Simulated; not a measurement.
**Simulated STM of Os(0001)-(2x1)-K surface alloy**

Wanted: filled- and empty-state images of Os(0001)-(2x1)-K surface alloy.

Main program and level: unnamed code; plane-wave DFT, LDA, built-in PAW, in the first sound run; inputs show where later runs differ.

## Step 1: The structure

The cell holds 8 atoms: 7 Os and 1 K. Cell: a = 5.480 Å, b = 2.740 Å, c = 24.734 Å, α = 90.0°, β = 90.0°, γ = 60.0°. Vacuum lies along c.

## Step 2: Relaxation

The structure is relaxed first, because levels and dipoles at a surface follow the positions of the outer atoms.

input.yaml

```yaml
crystal:
  lattice:
    - [5.48, 0.0, 0.0]
    - [1.37, 2.3729096064, 0.0]
    - [0.0, 0.0, 24.73369]
  atoms:
    - { symbol: Os, position: [0.33333333, 0.66666667, 0.3436608124] }
    - { symbol: Os, position: [0.83333333, 0.66666667, 0.3436608124] }
    - { symbol: Os, position: [0.0, 0.0, 0.4311216806] }
    - { symbol: Os, position: [0.5, 0.0, 0.4311216806] }
    - { symbol: Os, position: [0.33333333, 0.66666667, 0.5185825487] }
    - { symbol: Os, position: [0.83333333, 0.66666667, 0.5185825487] }
    - { symbol: Os, position: [0.0, 0.0, 0.6060434169] }
    - { symbol: K, position: [0.5, 0.0, 0.6563391876] }
kpoints:
  mp_grid: { grid: [6, 12, 1] }
hamiltonian:
  xc: lda
scf:
  occupations: { method: fermi_dirac, width: 0.1 }
  convergence: { dr2_threshold: 1.0e-08 }
efield:
  axis: 3
  dipole_correction: true
  ramp_position: 0.97
  ramp_width: 0.06
relax:
  f_tol: 0.015
  max_steps: 90
  constraints: [{ sites: [0, 1, 2, 3] }]
output:
  write_potential: true
  write_density: true
  volumetric_format: npy
```

The run is started by

```bash
dft run input.yaml --threads 4 --pin off --max-ram 6144MiB --backend cpu --events-out ev --progress --plain --runs-dir out
```

Numbers of over 12 decimals in the logs are rounded to 6 here.

Output:

```text
Engine: dft, aarch64-unknown-linux-gnu
Pseudopotentials: kind: paw
Pseudopotential: Os, paw, valence charge 16, recommended cutoff 420 eV (normal), Os.paw
Pseudopotential: K, paw, valence charge 9, recommended cutoff 420 eV (normal), K.paw
Functional definition: SPW92
  exchange = slater_x
  correlation = pw_c
Crystal: 8 atoms, lattice volume = 321.626 Å³
Basis set: ecut = 420 eV, 6277 PW (Γ)
Bands: 73, of which v1, the nominal top of the filled ones, is band 61 counted from 1 (60 counted from 0)
Symmetry: 2 space group operations
Space group: Pm (ITA 6), of the structure as read, at distance tolerance 6.9e-5 Å
k-points: 25 of 72 (time reversal used)
Non-local potential: Os, projectors of the file, l = 0: 3, l = 1: 2, l = 2: 2, l = 3: 1
Non-local potential: K, projectors of the file, l = 0: 3, l = 1: 2, l = 2: 2
PAW form: soft (Blöchl's): semilocal exchange-correlation on the pseudo side does not see the compensation charge
PAW frozen core: Os, regenerated for the run's functional, and the local potential with it (the file was generated under x = pbe(κ = 0.804, μ = 0.219515), c = pbe(β = 0.066725))
PAW frozen core: K, regenerated for the run's functional, and the local potential with it (the file was generated under x = pbe(κ = 0.804, μ = 0.219515), c = pbe(β = 0.066725))
PAW one-centre angular grid: Os, 590 points (default); XC on 64 Gauss nodes
PAW one-centre angular grid: K, 110 points (default); XC on 64 Gauss nodes
Initial density: superposition of atomic densities (neutral atoms: chi_scale 0, normalization atom), corrected by the library's trained network
Initial wavefunctions: pseudopotential atomic-orbital guess
Functional: x = slater, c = lda
SCF iter   1: F=—  HF=-79318.920851 eV  |F-HF|=—  |Δ(HF+E_count)|=         —  Δρ=1.37e-2  dr2=9.87e0  ethr=1.77e-3  p=0.140 e·Å  D=7.90e-2 V/Å  ΔV_dip=-1.95 eV  dr2_dipole=4.01e0  V_vac-E_F(+/−)=3.56/5.52 eV  ⟨swp⟩=9.3  Hψ=8735  notcnv=0  defer=1
efield: sawtooth ramp at fractional position 0.9700 (set: `efield.ramp_position`, or a place that a band, a saddle search or an elastic batch's reference lends), width 0.0600; the density the first Hamiltonian is built on has a dipole p = 0.140 e·Å; the dipole correction subtracts the counter field D = 7.90e-2 V/Å, which shifts the + side's vacuum level by -1.95 eV against the − side's; the planar-averaged density in the ramp window peaks in size at 6.5e-5 e/Å³
preconditioner: auto → LDOS  [metal: Δε(μ)=0.050 eV  Ē_g=6.213 eV  σ=0.100 eV  W_gap=0.12  n_scr=54 (ndim 8)  ℏωp=16.4 eV  f_vac=0.559  D(μ)=6.67/eV (n_scr^D=36)  β→1.0]
SCF iter   2: F=—  HF=-79318.746078 eV  |F-HF|=—  |Δ(HF+E_count)|=   1.75e-1  Δρ=4.57e-3  dr2=2.17e-1  ethr=1.77e-3  p=0.221 e·Å  D=1.24e-1 V/Å  ΔV_dip=-3.08 eV  dr2_dipole=1.60e-2  V_vac-E_F(+/−)=2.57/5.64 eV  ⟨swp⟩=2.1  Hψ=2313  notcnv=0  defer=4
SCF iter   3: F=—  HF=-79318.733089 eV  |F-HF|=—  |Δ(HF+E_count)|=   1.30e-2  Δρ=2.28e-3  dr2=8.38e-2  ethr=1.79e-4  p=0.223 e·Å  D=1.26e-1 V/Å  ΔV_dip=-3.11 eV  dr2_dipole=1.60e-2  V_vac-E_F(+/−)=2.62/5.73 eV  ⟨swp⟩=2.4  Hψ=3138  notcnv=0  defer=4
SCF iter   4: F=—  HF=-79318.724205 eV  |F-HF|=—  |Δ(HF+E_count)|=   8.88e-3  Δρ=6.01e-4  dr2=9.41e-3  ethr=6.93e-5  p=0.224 e·Å  D=1.26e-1 V/Å  ΔV_dip=-3.12 eV  dr2_dipole=3.52e-3  V_vac-E_F(+/−)=2.58/5.70 eV  ⟨swp⟩=2.0  Hψ=2558  notcnv=0  defer=4
SCF iter   5: F=—  HF=-79318.723784 eV  |F-HF|=—  |Δ(HF+E_count)|=   4.21e-4  Δρ=1.29e-4  dr2=2.00e-4  ethr=7.78e-6  p=0.226 e·Å  D=1.27e-1 V/Å  ΔV_dip=-3.14 eV  dr2_dipole=6.12e-5  V_vac-E_F(+/−)=2.56/5.70 eV  ⟨swp⟩=1.9  Hψ=2259  notcnv=0  defer=4
SCF iter   6: F=—  HF=-79318.723850 eV  |F-HF|=—  |Δ(HF+E_count)|=   6.64e-5  Δρ=5.42e-5  dr2=1.92e-5  ethr=1.65e-7  p=0.226 e·Å  D=1.27e-1 V/Å  ΔV_dip=-3.14 eV  dr2_dipole=1.09e-6  V_vac-E_F(+/−)=2.56/5.70 eV  ⟨swp⟩=3.0  Hψ=3485  notcnv=0  defer=4
SCF iter   7: F=—  HF=-79318.723844 eV  |F-HF|=—  |Δ(HF+E_count)|=   5.97e-6  Δρ=3.00e-5  dr2=6.32e-6  ethr=1.58e-8  p=0.226 e·Å  D=1.27e-1 V/Å  ΔV_dip=-3.14 eV  dr2_dipole=7.02e-11  V_vac-E_F(+/−)=2.56/5.70 eV  ⟨swp⟩=2.7  Hψ=3502  notcnv=0  defer=4
SCF iter   8: F=—  HF=-79318.723858 eV  |F-HF|=—  |Δ(HF+E_count)|=   1.43e-5  Δρ=8.28e-6  dr2=6.43e-7  ethr=5.22e-9  p=0.226 e·Å  D=1.27e-1 V/Å  ΔV_dip=-3.14 eV  dr2_dipole=4.03e-8  V_vac-E_F(+/−)=2.56/5.70 eV  ⟨swp⟩=2.4  Hψ=2878  notcnv=0  defer=4
SCF iter   9: F=—  HF=-79318.723858 eV  |F-HF|=—  |Δ(HF+E_count)|=   2.18e-8  Δρ=3.59e-6  dr2=1.12e-7  ethr=5.32e-10  p=0.226 e·Å  D=1.27e-1 V/Å  ΔV_dip=-3.14 eV  dr2_dipole=1.52e-9  V_vac-E_F(+/−)=2.56/5.70 eV  ⟨swp⟩=2.7  Hψ=3358  notcnv=0  defer=4
SCF iter  10: F=-79318.723858 eV  HF=-79318.723858 eV  |F-HF|=1.75e-9  |Δ(HF+E_count)|=   1.44e-8  Δρ=1.14e-6  dr2=8.86e-9  ethr=8.26e-12  p=0.226 e·Å  D=1.27e-1 V/Å  ΔV_dip=-3.14 eV  dr2_dipole=6.57e-10  V_vac-E_F(+/−)=2.56/5.70 eV  ⟨swp⟩=8.8  Hψ=14376  notcnv=0
SCF 1 converged in 10 iterations: F = -79318.723858 eV  dr2 = 8.86e-9
  greatest PAW one-centre occupation: 1.000 electrons in one spin orbital (limit 2), on the Os atom at site 2 (counted from 0), in its partial waves of l = 0
relax step   1: F+E_penalty+E_count = -79318.72385844 eV  Δ(F+E_penalty+E_count) = +0.000e0 eV  max|allowed force component| = 2.491e0 eV/Å  Δτ_max = 0.0000 Å  (10 SCF iters, accepted)
Initial density: handed on by an earlier stage of this run
Initial wavefunctions: those handed on with the density
SCF iter   1: F=—  HF=-79319.210685 eV  |F-HF|=—  |Δ(HF+E_count)|=         —  Δρ=1.08e-2  dr2=4.95e0  ethr=3.10e-3  p=0.226 e·Å  D=1.27e-1 V/Å  ΔV_dip=-3.14 eV  dr2_dipole=2.07e0  V_vac-E_F(+/−)=2.48/5.62 eV  ⟨swp⟩=4.8  Hψ=4283  notcnv=0  defer=3
efield: sawtooth ramp at fractional position 0.9700 (set: `efield.ramp_position`, or a place that a band, a saddle search or an elastic batch's reference lends), width 0.0600; the density the first Hamiltonian is built on has a dipole p = 0.226 e·Å; the dipole correction subtracts the counter field D = 1.27e-1 V/Å, which shifts the + side's vacuum level by -3.14 eV against the − side's; the planar-averaged density in the ramp window peaks in size at 7.6e-6 e/Å³
preconditioner: auto → LDOS  [metal: Δε(μ)=0.051 eV  Ē_g=6.313 eV  σ=0.100 eV  W_gap=0.13  n_scr=54 (ndim 8)  ℏωp=16.4 eV  f_vac=0.557  D(μ)=6.92/eV (n_scr^D=36)  β→1.0]
SCF iter   2: F=—  HF=-79319.147732 eV  |F-HF|=—  |Δ(HF+E_count)|=   6.30e-2  Δρ=5.38e-3  dr2=2.04e-1  ethr=3.10e-3  p=0.244 e·Å  D=1.37e-1 V/Å  ΔV_dip=-3.40 eV  dr2_dipole=1.14e-2  V_vac-E_F(+/−)=2.35/5.75 eV  ⟨swp⟩=2.0  Hψ=2333  notcnv=0  defer=2
[...]
SCF iter   7: F=—  HF=-79319.205852 eV  |F-HF|=—  |Δ(HF+E_count)|=   2.96e-5  Δρ=1.08e-5  dr2=6.93e-7  ethr=8.66e-9  p=0.247 e·Å  D=1.39e-1 V/Å  ΔV_dip=-3.44 eV  dr2_dipole=3.41e-9  V_vac-E_F(+/−)=2.30/5.74 eV  ⟨swp⟩=2.1  Hψ=2733  notcnv=0  defer=1
SCF iter   8: F=—  HF=-79319.205853 eV  |F-HF|=—  |Δ(HF+E_count)|=   1.84e-7  Δρ=4.62e-6  dr2=1.15e-7  ethr=5.73e-10  p=0.247 e·Å  D=1.39e-1 V/Å  ΔV_dip=-3.43 eV  dr2_dipole=1.41e-8  V_vac-E_F(+/−)=2.30/5.73 eV  ⟨swp⟩=2.5  Hψ=2975  notcnv=0  defer=1
SCF iter   9: F=—  HF=-79319.205853 eV  |F-HF|=—  |Δ(HF+E_count)|=   5.60e-8  Δρ=1.83e-6  dr2=2.65e-8  ethr=9.47e-11  p=0.247 e·Å  D=1.39e-1 V/Å  ΔV_dip=-3.43 eV  dr2_dipole=6.10e-10  V_vac-E_F(+/−)=2.30/5.73 eV  ⟨swp⟩=3.1  Hψ=3551  notcnv=0  defer=1
SCF iter  10: F=-79319.205853 eV  HF=-79319.205853 eV  |F-HF|=3.64e-10  |Δ(HF+E_count)|=   3.11e-9  Δρ=6.65e-7  dr2=2.02e-9  ethr=8.26e-12  p=0.247 e·Å  D=1.39e-1 V/Å  ΔV_dip=-3.43 eV  dr2_dipole=1.75e-11  V_vac-E_F(+/−)=2.30/5.73 eV  ⟨swp⟩=10.6  Hψ=12819  notcnv=0
SCF 3 converged in 10 iterations: F = -79319.205853 eV  dr2 = 2.02e-9
relax step   3: F+E_penalty+E_count = -79319.20585272 eV  Δ(F+E_penalty+E_count) = -1.099e-1 eV  max|allowed force component| = 3.342e-1 eV/Å  Δτ_max = 0.1400 Å  (10 SCF iters, accepted)
[...]
relax step   4: F+E_penalty+E_count = -79319.21582045 eV  Δ(F+E_penalty+E_count) = -9.968e-3 eV  max|allowed force component| = 5.814e-2 eV/Å  Δτ_max = 0.0428 Å  (9 SCF iters, accepted)
[...]
relax step   5: F+E_penalty+E_count = -79319.21622371 eV  Δ(F+E_penalty+E_count) = -4.033e-4 eV  max|allowed force component| = 1.965e-2 eV/Å  Δτ_max = 0.0129 Å  (7 SCF iters, accepted)
SCF iter   1: F=—  HF=-79319.216300 eV  |F-HF|=—  |Δ(HF+E_count)|=         —  Δρ=1.50e-4  dr2=6.35e-5  ethr=9.00e-6  p=0.247 e·Å  D=1.39e-1 V/Å  ΔV_dip=-3.44 eV  dr2_dipole=8.69e-8  V_vac-E_F(+/−)=2.29/5.73 eV  ⟨swp⟩=2.0  Hψ=3017  notcnv=0  defer=3
efield: sawtooth ramp at fractional position 0.9700 (set: `efield.ramp_position`, or a place that a band, a saddle search or an elastic batch's reference lends), width 0.0600; the density the first Hamiltonian is built on has a dipole p = 0.247 e·Å; the dipole correction subtracts the counter field D = 1.39e-1 V/Å, which shifts the + side's vacuum level by -3.44 eV against the − side's; the planar-averaged density in the ramp window peaks in size at 5.8e-6 e/Å³
preconditioner: auto → LDOS  [metal: Δε(μ)=0.001 eV  Ē_g=6.377 eV  σ=0.100 eV  W_gap=0.00  n_scr=54 (ndim 8)  ℏωp=16.4 eV  f_vac=0.555  D(μ)=6.93/eV (n_scr^D=36)  β→1.0]
SCF iter   2: F=—  HF=-79319.216288 eV  |F-HF|=—  |Δ(HF+E_count)|=   1.16e-5  Δρ=5.72e-5  dr2=2.83e-5  ethr=5.24e-8  p=0.247 e·Å  D=1.39e-1 V/Å  ΔV_dip=-3.44 eV  dr2_dipole=1.33e-6  V_vac-E_F(+/−)=2.29/5.73 eV  ⟨swp⟩=3.1  Hψ=3629  notcnv=0  defer=3
SCF iter   3: F=—  HF=-79319.216286 eV  |F-HF|=—  |Δ(HF+E_count)|=   2.23e-6  Δρ=2.32e-5  dr2=5.17e-6  ethr=2.34e-8  p=0.247 e·Å  D=1.39e-1 V/Å  ΔV_dip=-3.44 eV  dr2_dipole=2.82e-9  V_vac-E_F(+/−)=2.29/5.73 eV  ⟨swp⟩=2.1  Hψ=2751  notcnv=0  defer=3
SCF iter   4: F=—  HF=-79319.216301 eV  |F-HF|=—  |Δ(HF+E_count)|=   1.46e-5  Δρ=3.90e-6  dr2=9.74e-8  ethr=4.28e-9  p=0.247 e·Å  D=1.39e-1 V/Å  ΔV_dip=-3.44 eV  dr2_dipole=8.00e-9  V_vac-E_F(+/−)=2.29/5.73 eV  ⟨swp⟩=2.9  Hψ=3198  notcnv=0  defer=3
SCF iter   5: F=—  HF=-79319.216301 eV  |F-HF|=—  |Δ(HF+E_count)|=   2.13e-8  Δρ=1.60e-6  dr2=1.65e-8  ethr=8.05e-11  p=0.247 e·Å  D=1.39e-1 V/Å  ΔV_dip=-3.44 eV  dr2_dipole=5.07e-10  V_vac-E_F(+/−)=2.29/5.73 eV  ⟨swp⟩=2.9  Hψ=3580  notcnv=0  defer=3
SCF iter   6: F=-79319.216301 eV  HF=-79319.216301 eV  |F-HF|=1.05e-9  |Δ(HF+E_count)|=  4.80e-10  Δρ=5.04e-7  dr2=2.02e-9  ethr=8.26e-12  p=0.247 e·Å  D=1.39e-1 V/Å  ΔV_dip=-3.44 eV  dr2_dipole=1.22e-10  V_vac-E_F(+/−)=2.29/5.73 eV  ⟨swp⟩=10.4  Hψ=12677  notcnv=0
SCF 6 converged in 6 iterations: F = -79319.216301 eV  dr2 = 2.02e-9
relax step   6: F+E_penalty+E_count = -79319.21630053 eV  Δ(F+E_penalty+E_count) = -7.683e-5 eV  max|allowed force component| = 4.491e-3 eV/Å  Δτ_max = 0.0041 Å  (6 SCF iters, accepted)
NSCF: frozen V_eff on 25 k-points
the band table was solved once a step of the walk had ended and its energy, with any forces and stress, was formed, with the checks that follow a solve (8307 applications of the Hamiltonian). They found nothing against the state; the energy, forces and stress were not computed again (output.eigenvalues in the input reference)
WARN: The output density's exchange-correlation potential varies sharply where the density is thin. Do not read a vacuum level from v_tot or v_xc, or from such a field of the output density. On a cell that repeats whose density bears no net charge and no dipole along the vacuum's axis use v_es (v_loc + v_h of the components); under efield.dipole_correction with no amplitude use v_es + v_field, which holds any externa [...]
SCF converged after 6 iterations
Free energy (F): -79319.216301 eV
Harris-Foulkes:  -79319.216301 eV  (|F-HF|=1.05e-9)
Internal energy: -79318.990013 eV  (E = F + TS)
E sigma→0 (E₀):  -79319.103157 eV
Entropy (-TS):   -0.226287 eV (-28.286 meV/atom)
Fermi energy:    5.970755 eV
Dipole field:    D = 0.139088 V/Å  (p = 0.247218 e·Å, saw-weighted, corrected)
Work function:   Φ+ = 2.2909 eV   Φ− = 5.7311 eV
Levels:          The Fermi level and band energies are counted from a zero that moves with the ramp; work functions are not
--- Per-component energies (eV) ---
  E_band       = -2766.171156
  E_kinetic    = 4186.755265
  E_local      = -186607.499379  (includes V_loc(G=0)·N_el)
  E_nonlocal   = 52.932173
  E_hartree    = 91636.110800
  E_xc         = -1982.852141
  E_vxc        = -2143.365205  (∫ρ·V_xc dr)
  E_paw        = -61975.773833  (= ΣΔE_a)
  E_vpaw       = -1540.149815  (= ΣTr[D̂ρ^β])
  E_aug_tail   = -0.000600  (compensation charges beyond the density's cutoff)
  E_efield     = 0.017193  (sawtooth field / dipole correction)
  E_vefield    = 12.928987  (∫n·V_field dr)
  E_ewald      = 75368.523873
  E_core_change = 2.796638  (= ΣΔE_core)
  E_smearing   = -0.226287  (= −TS)
  E_closure    = 0.000000  (closes the sum)
  Σ components = -79319.216301   (vs F -79319.216301, Δ=0.00e0)
--- Forces (eV/Å), atoms counted from 1 ---
  atom   1  Os     0.06604909    -0.03813346     1.19324659
  atom   2  Os    -0.10314250     0.05954935     1.59934833
  atom   3  Os     0.00369094    -0.00213096    -1.12441303
  atom   4  Os     0.03024473    -0.01746181    -1.66636767
  atom   5  Os     0.00000339    -0.00000196     0.00223563
  atom   6  Os     0.00172402    -0.00099536    -0.00010054
  atom   7  Os     0.00148467    -0.00085717    -0.00449071
  atom   8  K     -0.00004939     0.00002852     0.00020612
  max |Σ_I F_I| component: 3.35e-4 eV/Å
--- Band table (eV; the first three rows and the last of 25) ---
  k-point 0: bands = [... 57 lower, 5.3283, 5.5987, 5.9705, 6.0123, 6.1941, 6.6121, 6.7935, 7.0900, ... 8 higher]
  k-point 1: bands = [... 57 lower, 5.1740, 5.3925, 5.5865, 5.8080, 5.9195, 6.4203, 6.7090, 6.8964, ... 8 higher]
  k-point 2: bands = [... 57 lower, 4.6779, 4.8493, 5.2150, 5.3669, 5.6383, 6.0906, 6.4915, 6.6876, ... 8 higher]
  k-point 24: bands = [... 57 lower, 5.2139, 5.9315, 6.2972, 6.4359, 6.8321, 7.0693, 7.3688, 7.9023, ... 8 higher]
--- Relaxed structure (6 steps of the walk, 6 accepted, 0 SCFs on fresh bases) ---
  F+E_penalty+E_count = -79319.21630053 eV   max|allowed force component| = 4.491e-3 eV/Å
  atoms:
    - { symbol: Os, position: [0.33333333, 0.666667, 0.343661] }
    - { symbol: Os, position: [0.83333333, 0.666667, 0.343661] }
    - { symbol: Os, position: [0.0, 0.0, 0.431122] }
    - { symbol: Os, position: [0.500000, 0, 0.431122] }
    - { symbol: Os, position: [0.352461, 0.647539, 0.516880] }
    - { symbol: Os, position: [0.820140, 0.679860, 0.516030] }
    - { symbol: Os, position: [0.027355, -0.027355, 0.593150] }
    - { symbol: K, position: [0.526794, -0.026794, 0.660196] }
```

It took 69 s on 4 threads of Arm Neoverse V2, shared host; peak memory 1 GiB; 4.5 min of CPU time.

Relaxation path:

```
step  energy less that of the first step (eV)  largest force component (eV/Å)
   1                                   0.0000                          2.4909
   2                                  -0.3721                          0.7828
   3                                  -0.4820                          0.3342
   4                                  -0.4920                          0.0581
   5                                  -0.4924                          0.0196
   6                                  -0.4924                          0.0045
```

Forces are held to the 2 operations that the run works with; a distortion that breaks them can't arise in this run.

The atoms that moved most (Å):

```
atom      dx      dy      dz  length
 Os7   0.112  -0.065  -0.319   0.344
  K8   0.110  -0.064   0.095   0.159
 Os5   0.079  -0.045  -0.042   0.100
 Os6  -0.054   0.031  -0.063   0.089
```

Numbers from this step:

- energy at zero smearing: -79319.1032 eV
- work function, upper face: 2.291 eV
- work function, lower face: 5.731 eV
- dipole along the normal: 0.2472 e·Å
- step between the vacuum levels: -3.440 eV

The relaxation took 6 steps and lowered the energy by 0.49 eV; the largest force on the free atoms ends at 0.0045 eV/Å.

The work function of the upper face is 2.29 eV.

[end of part 1 of 3]

[Logs are printed without paths, hosts, clocks, repeated set-up lines and the standing remarks that a program may print on its own settings, such as how far it seeks lower states.]

[Hosts, paths, dates, database ids (printed as entryN), source tags and the programs' standing remarks are cut or masked in the printed files.]
